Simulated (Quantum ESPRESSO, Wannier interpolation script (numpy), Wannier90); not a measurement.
# 2H NiTe2 monolayer: spin Hall conductivity from Wannier functions, part 2 of 3

Aim: the intrinsic spin Hall conductivity of 2H NiTe2 monolayer and its change with filling.

Quantum ESPRESSO and Wannier90; PBE, plane waves, spinors with spin–orbit coupling; Wannier interpolation.

So far. Step 3 (Relaxation): Over 11 geometries the lattice constant goes from 3.573 to 3.688 Å and the thickness between the outer atoms from 3.08 to 2.96 Å; the total force ends at 0.001 eV/Å. Step 4 (SCF on spinors): The run, held to time reversal, converged; its Fermi energy lies at 1.91 eV on this program's zero.

## 8. Wannier90

Level of this step: PBE plane-wave DFT on spinors with spin-orbit coupling, PseudoDojo norm-conserving fully relativistic potentials; Wannier functions (Wannier90).

The subspace is chosen for smoothness across the zone with the frozen states kept; with no localisation steps the functions are the projections of the trial orbitals on that subspace.

w.win reads:

```
num_wann = 28
num_bands = 94
exclude_bands = 1-28
dis_win_max = 19.29
dis_froz_max = 4.42
dis_num_iter = 100
dis_conv_tol = 1e-7
dis_mix_ratio = 0.8
num_iter = 0
conv_tol = 1e-6
conv_window = 4
num_print_cycles = 50
guiding_centres = true
spinors = true
spn_formatted = true
write_u_matrices = true
begin projections
f=0.000000,0.000000,0.500000:s;d
f=0.333333,0.666667,0.590204:s;p
f=0.333333,0.666667,0.409796:s;p
end projections
begin unit_cell_cart
ang
 3.68820429 0.00000000 0.00000000
 -1.84410215 3.19407861 0.00000000
 0.00000000 0.00000000 16.39000000
end unit_cell_cart
begin atoms_frac
Ni 0.00000000 0.00000000 0.50000000
Te 0.33333333 0.66666667 0.59020447
Te 0.33333333 0.66666667 0.40979553
end atoms_frac
mp_grid = 4 4 1
begin kpoints
 0.0000000000 0.0000000000 0.0000000000
 0.0000000000 0.2500000000 0.0000000000
 0.0000000000 0.5000000000 0.0000000000
 ... (the rest of the uniform mesh)
end kpoints
```

Started as:

```console
$ OMP_NUM_THREADS=1 mpirun -n 4 wannier90.x w > wannier90.out
```

Log:

```text
[excerpt: banners, tables of k-points and intermediate centres left out]
                                    SYSTEM
                                    ------
                              Lattice Vectors (Ang)
                    a_1     3.688204   0.000000   0.000000
                    a_2    -1.844102   3.194079   0.000000
                    a_3     0.000000   0.000000  16.390000
                   Unit Cell Volume:     193.08099  (Ang^3)
                        Reciprocal-Space Vectors (Ang^-1)
                    b_1     1.703589   0.983568  -0.000000
                    b_2     0.000000   1.967135   0.000000
                    b_3     0.000000  -0.000000   0.383355
 *----------------------------------------------------------------------------*
 |   Site       Fractional Coordinate          Cartesian Coordinate (Ang)     |
 +----------------------------------------------------------------------------+
 | ni   1   0.00000   0.00000   0.50000   |    0.00000   0.00000   8.19500    |
 | te   1   0.33333   0.66667   0.59020   |   -0.00000   2.12939   9.67345    |
 | te   2   0.33333   0.66667   0.40980   |   -0.00000   2.12939   6.71655    |
 *----------------------------------------------------------------------------*
                                ------------
                                K-POINT GRID
                                ------------
             Grid size =  4 x  4 x  1      Total points =   16
 *---------------------------------- MAIN ------------------------------------*
 |  Number of Wannier Functions               :                28             |
 |  Number of Objective Wannier Functions     :                28             |
[... cut ...]
 | Iter  Delta Spread     RMS Gradient      Spread (Ang^2)  |<-- CONV
 +--------------------------------------------------------------------+<-- CONV
 Initial State
      0     0.445E+02     0.0000000000       44.4844516783  <-- CONV
 Final State
  WF centre and spread    1  ( -0.000344,  0.000200,  8.195003 )     1.90495043
  WF centre and spread    2  ( -0.000344,  0.000200,  8.195003 )     1.90495042
  WF centre and spread    3  (  0.000001, -0.000001,  8.195000 )     0.61427945
  WF centre and spread    4  (  0.000001, -0.000001,  8.195000 )     0.61427945
  WF centre and spread    5  ( -0.000000, -0.007101,  8.195000 )     0.56064620
  WF centre and spread    6  ( -0.000000, -0.007101,  8.195000 )     0.56064620
  WF centre and spread    7  ( -0.000000,  0.007167,  8.195000 )     0.56064700
  WF centre and spread    8  ( -0.000000,  0.007167,  8.195000 )     0.56064700
  WF centre and spread    9  ( -0.000000, -0.018884,  8.195000 )     0.61169193
  WF centre and spread   10  ( -0.000000, -0.018884,  8.195000 )     0.61169191
  WF centre and spread   11  ( -0.000001,  0.018898,  8.195000 )     0.61168495
  WF centre and spread   12  ( -0.000001,  0.018898,  8.195000 )     0.61168497
  WF centre and spread   13  ( -0.000020,  2.129397,  9.641860 )     1.51074569
  WF centre and spread   14  ( -0.000020,  2.129397,  9.641860 )     1.51074565
  WF centre and spread   15  ( -0.000019,  2.129397,  9.778470 )     2.49566907
  WF centre and spread   16  ( -0.000019,  2.129397,  9.778470 )     2.49566900
  WF centre and spread   17  ( -0.000021,  2.143513,  9.598507 )     2.34137988
  WF centre and spread   18  ( -0.000021,  2.143513,  9.598508 )     2.34137954
  WF centre and spread   19  ( -0.000018,  2.114557,  9.598558 )     2.34136575
  WF centre and spread   20  ( -0.000018,  2.114557,  9.598558 )     2.34136586
  WF centre and spread   21  ( -0.000020,  2.129397,  6.748140 )     1.51074632
  WF centre and spread   22  ( -0.000020,  2.129397,  6.748140 )     1.51074636
  WF centre and spread   23  ( -0.000019,  2.129397,  6.611530 )     2.49567003
  WF centre and spread   24  ( -0.000019,  2.129397,  6.611530 )     2.49567010
  WF centre and spread   25  ( -0.000021,  2.143514,  6.791493 )     2.34138164
  WF centre and spread   26  ( -0.000021,  2.143514,  6.791493 )     2.34138153
  WF centre and spread   27  ( -0.000018,  2.114557,  6.791442 )     2.34136751
  WF centre and spread   28  ( -0.000018,  2.114557,  6.791442 )     2.34136784
  Sum of centres and spreads ( -0.001000, 34.068019,229.460009 )    44.48445169
         Spreads (Ang^2)       Omega I      =    31.218396432
        ================       Omega D      =     0.020820263
                               Omega OD     =    13.245234984
    Final Spread (Ang^2)       Omega Total  =    44.484451678
 Writing checkpoint file w.chk... done
 *---------------------------------------------------------------------------*
 |                               PLOTTING                                    |
 *---------------------------------------------------------------------------*
 All done: wannier90 exiting
```

This step gave:

* gauge-invariant spread: 31.22 Å²
* diagonal spread: 0.02082 Å²
* off-diagonal spread: 13.25 Å²
* total spread: 44.48 Å²

## 9. Check of the interpolation

Before any sum the model is held against the path.

w.win reads:

```
(the same file with)
geninterp = true
```

Started as:

```console
$ OMP_NUM_THREADS=1 postw90.x w > geninterp.out
```

Log:

```text
[excerpt: banners, tables of k-points and intermediate centres left out]
                                    SYSTEM
                                    ------
                              Lattice Vectors (Ang)
                    a_1     3.688204   0.000000   0.000000
                    a_2    -1.844102   3.194079   0.000000
                    a_3     0.000000   0.000000  16.390000
                   Unit Cell Volume:     193.08099  (Ang^3)
                        Reciprocal-Space Vectors (Ang^-1)
                    b_1     1.703589   0.983568  -0.000000
                    b_2     0.000000   1.967135   0.000000
                    b_3     0.000000  -0.000000   0.383355
 *----------------------------------------------------------------------------*
 |   Site       Fractional Coordinate          Cartesian Coordinate (Ang)     |
 +----------------------------------------------------------------------------+
 | ni   1   0.00000   0.00000   0.50000   |    0.00000   0.00000   8.19500    |
 | te   1   0.33333   0.66667   0.59020   |   -0.00000   2.12939   9.67345    |
 | te   2   0.33333   0.66667   0.40980   |   -0.00000   2.12939   6.71655    |
 *----------------------------------------------------------------------------*
 *-------------------------------- POSTW90 -----------------------------------*
 |  Number of Wannier Functions               :                28             |
 |  Number of electrons per state             :                 1             |
 |  Scissor shift applied to conduction bands :             0.000             |
 |  Number of valence bands                   :       not defined             |
 |  Fermi energy (eV)                         :             0.000             |
 |  Output verbosity (1=low, 5=high)          :                 1             |
[... cut ...]
 *----------------------------------------------------------------------------*
 *----------------------------------------------------------------------------*
 *------------------------Generic Band Interpolation--------------------------*
 |  Compute Properties at given k-points      :                 T             |
 |  Calculate band gradients                  :                 F             |
 |  Write data into a single file             :                 T             |
 *----------------------------------------------------------------------------*
 *---------------------------------- K-MESH ----------------------------------*
 +----------------------------------------------------------------------------+
 |                    Distance to Nearest-Neighbour Shells                    |
 |                    ------------------------------------                    |
 |          Shell             Distance (Ang^-1)          Multiplicity         |
 |          -----             -----------------          ------------         |
 +----------------------------------------------------------------------------+
 | The b-vectors are chosen automatically                                     |
 | The following shells are used:                       1,  2                 |
 +----------------------------------------------------------------------------+
 |                        Shell   # Nearest-Neighbours                        |
 |                        -----   --------------------                        |
 |                          1               2                                 |
 |                          2               6                                 |
 +----------------------------------------------------------------------------+
 | Completeness relation is fully satisfied [Eq. (B1), PRB 56, 12847 (1997)]  |
 +----------------------------------------------------------------------------+
 |                  b_k Vectors (Ang^-1) and Weights (Ang^2)                  |
 |                  ----------------------------------------                  |
 |            No.         b_k(x)      b_k(y)      b_k(z)        w_b           |
 |            ---        --------------------------------     --------        |
 +----------------------------------------------------------------------------+
 |                           b_k Directions (Ang^-1)                          |
 |                           -----------------------                          |
 |            No.           x           y           z                         |
 |            ---        --------------------------------                     |
 +----------------------------------------------------------------------------+
 Reading restart information from file w.chk :
 written on   at 00:03:31 ... done
 *---------------------------------------------------------------------------*
 |                      Generic Band Interpolation routines                  |
 *---------------------------------------------------------------------------*
 |                                All done.                                  |
 *---------------------------------------------------------------------------*
 *===========================================================================*
 *===========================================================================*
 All done: postw90 exiting
```

Wannier model against the run's bands. The electronic bands at the labelled points (eV, zero at the Fermi level; # counts the bands kept):

| point | #15 | #16 | #17 | #18 | #19 | #20 | #21 | #22 |
| --- | --- | --- | --- | --- | --- | --- | --- | --- |
| Γ | 0.84 | 0.84 | 1.24 | 1.24 | 1.28 | 1.28 | 2.00 | 2.00 |
| halfway | -0.94 | -0.94 | -0.26 | -0.26 | 0.25 | 0.25 | 1.37 | 1.37 |
| M | -1.59 | -1.59 | -1.25 | -1.25 | 1.16 | 1.16 | 1.33 | 1.33 |
| halfway | -1.81 | -1.74 | -1.18 | -1.07 | 0.16 | 0.24 | 1.39 | 1.42 |
| K | -1.93 | -1.86 | -1.13 | -0.97 | -0.61 | -0.52 | 1.50 | 1.53 |
| halfway | -1.09 | -1.07 | -0.77 | -0.68 | 0.19 | 0.30 | 0.99 | 1.05 |
| Γ | 0.84 | 0.84 | 1.24 | 1.24 | 1.28 | 1.28 | 2.00 | 2.00 |

The same for DFT:

| point | #15 | #16 | #17 | #18 | #19 | #20 | #21 | #22 |
| --- | --- | --- | --- | --- | --- | --- | --- | --- |
| Γ | 0.84 | 0.84 | 1.24 | 1.24 | 1.28 | 1.28 | 2.00 | 2.00 |
| M | -1.59 | -1.59 | -1.25 | -1.25 | 1.16 | 1.16 | 1.33 | 1.33 |
| K | -1.93 | -1.86 | -1.12 | -0.96 | -0.47 | -0.37 | 1.55 | 1.58 |
| Γ | 0.84 | 0.84 | 1.24 | 1.24 | 1.28 | 1.28 | 2.00 | 2.00 |

This step gave:

```
miss along the path near the Fermi energy, r.m.s.  : 0.0346 eV
miss along the path near the Fermi energy, largest : 0.157 eV
```

(Continued in part 3 of 3.)

[Logs and program files are shortened in this print: banners, set-up blocks, solver, clock and traceback lines can be left out without a mark of their own.]

[Logs are printed without paths, hosts, clocks, repeated set-up lines and the standing remarks that a program may print on its own settings, such as how far it seeks lower states.]

[Hosts, paths, dates, database ids (printed as entryN), source tags and the programs' standing remarks are cut or masked in the printed files.]

[Where a cell is said to come from a database of computed structures, the database is the Materials Project.]

[Lattice constants of own cells that a recipe calls measured were typed without a cited source.]

[This study's Quantum ESPRESSO runs used version 7.5.]
